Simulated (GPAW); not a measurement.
# V chain with one S atom in line: current against bias, fitted and tested on a withheld row

System: V chain with one S atom in line, 14 V and 1 S in the cell. Cell as run: a = 9.000, b = 9.000, c = 32.629 Å, angles 90.0, 90.0, 90.0°, 15 atoms. From the study “Settings that the conductance of a V chain with one S atom in line needs”.

Method: GPAW LCAO, PAW setups; Landauer transmission from Green's functions with principal layers (ASE), zero bias; GPAW LCAO, PAW setups; Landauer transmission from Green's functions with principal layers (ASE), zero bias (GPAW 26.7.0). Settings shared by all rows: DZP basis, LDA, grid spacing 0.2 Å, smearing width 0.1 eV, energies (-3, 3, 0.075) eV, broadening 0.0001 eV, 1×1×3 SCF mesh, 10 k-points along the leads, period 11 Å, temperature 200 K, collinear spin, starting moments on V, summing to 28 μB. The geometry was built from estimated bond lengths and not relaxed, so the numbers describe this model structure. The currents use the zero-bias T(E) throughout, which holds only while the bias is small against the distance to the nearest feature. One magnetic start was tried; another order may lie lower.

Current through one cell, from the zero-bias transmission. not self-consistent under bias; the bias window is split evenly.

Computed values, one withheld:

```csv
bias (V),current (μA)
0.1,9.7
0.2,19.4
0.5,48.9
1,?
1.5,164.9
2,227.9
```

Q: What current should the row at bias = 1 V hold? Fit a suitable law to the other rows.

**Law.** With a transmission fixed at zero bias and a window split evenly, the current is odd in the bias: the first term is the conductance and the next ones follow the change of the transmission across the window. In symbols, I = c1 V + c3 V³ + c5 V⁵, with current in μA.

**Fit.** Least squares on 5 rows gives c1 = 95.938, c3 = 8.4236 and c5 = -0.98008.

```csv
bias (V),computed,fit,computed − fit
0.1,9.7,9.60,0.10
0.2,19.4,19.25,0.15
0.5,48.9,48.99,-0.09
1.5,164.9,164.89,0.01
2,227.9,227.90,0.00
```

In this fit the linear term is a conductance of 1.24 G₀ (G₀ = 77.48 μS).

**Prediction.** At bias = 1 V the law predicts 103.38 μA. The computed value is 101.8 μA, 1.58 below the prediction (1.5 % of it). The row lies between fitted rows, so this is an interpolation. The miss is 18 times the rms residual of the fit, 0.09.

The run (GPAW, transmission, LDA, LCAO, spin-polarised, V14S, 15 atoms, k-mesh 1×1×3, basis dzp, transverse mesh 1×1) took 16 min on 1 thread of Intel Xeon Platinum 8259CL at 2.50GHz (Skylake/Cascade Lake), shared host.

[Logs are printed without paths, hosts, clocks, repeated set-up lines and the standing remarks that a program may print on its own settings, such as how far it seeks lower states.]

[Hosts, paths, dates, database ids (printed as entryN), source tags and the programs' standing remarks are cut or masked in the printed files.]
